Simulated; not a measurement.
In doubt: masses and optical values from hybrid runs of this build are listed as unsure (in some of the runs), which bears on the screening that GW takes from such a start.

The crystal is Te2Pt (1T monolayer).

The cell holds 3 atoms: 1 Pt and 2 Te. Cell: a = 4.027 Å, b = 4.027 Å, c = 28.700 Å, α = 90.0°, β = 90.0°, γ = 120.0°. Vacuum lies along c.

```
Pt Te
1.0
     4.02671    0.00000    0.00000
    -2.01336    3.48724    0.00000
     0.00000    0.00000   28.70000
Pt Te
1 2
Direct
  0.00000 0.00000 0.50000
  0.33333 0.66667 0.54832
  0.66667 0.33333 0.45168
```

The structure was relaxed with PBE. The runs that relaxed it are not among those shown. Spin-orbit coupling is left out unless a run names it.

Gaps computed with an electronic-structure code without a self-energy: HSE06 1.20 eV and PBE0 1.71 eV.

Q: Estimate the G0W0@HSE06 gap with 6×6×1 mesh, 363 empty bands, screening to 54 eV, PAW set soft_1 files.

About 1.86 eV: on its mesh the run moves the gap from 1.40 eV by +0.46 eV. Among the scalar-relativistic levels given, PBE0 is nearest (−0.15 eV). Bands and cutoff are finite, so the gap is not at the basis limit. The miss can reach some tenths of an eV and take either sign; the mesh is an error of its own. The mesh in the plane is coarse for a sheet; gap and any exciton binding can still move on denser ones. The runs have no spin polarisation. For a closed low-spin shell that is the natural state; where a d or f shell is open it is a constraint, and the gap is then not the crystal's own. With d states at the gap, one-shot GW leans hard on its start. The many-body steps are scalar-relativistic: spin-orbit coupling is not in them.

Measured cost of the runs behind these results (Te2Pt, 3 atoms, cutoff 420 eV), all on 4 threads of Arm Neoverse V1, shared host:

| run | level | k-mesh | empty bands | screening cutoff | frequencies | wall time |
| --- | --- | --- | --- | --- | --- | --- |
| SCF and bands | HSE06 | 3×3×1 | – | – | – | 56 s |
| G0W0 | HSE06 | 6×6×1 | 363 | 54 eV | contour deformation | 8.4 min |
| SCF and bands | PBE0 | 3×3×1 | – | – | – | 62 s |

[Paths, hosts, dates, memory and timing lines, banners, echoed tables and standing remarks are left out of the program output.]

[Logs are printed without paths, hosts, clocks, repeated set-up lines and the standing remarks that a program may print on its own settings, such as how far it seeks lower states.]

[Runs of the session that timed out or met a known fault of the program may be left out.]

[Cells called generated may have been cut or substituted from an entry of the Crystallography Open Database or the Materials Project.]

[Hosts, paths, dates, database ids (printed as entryN), source tags and the programs' standing remarks are cut or masked in the printed files.]
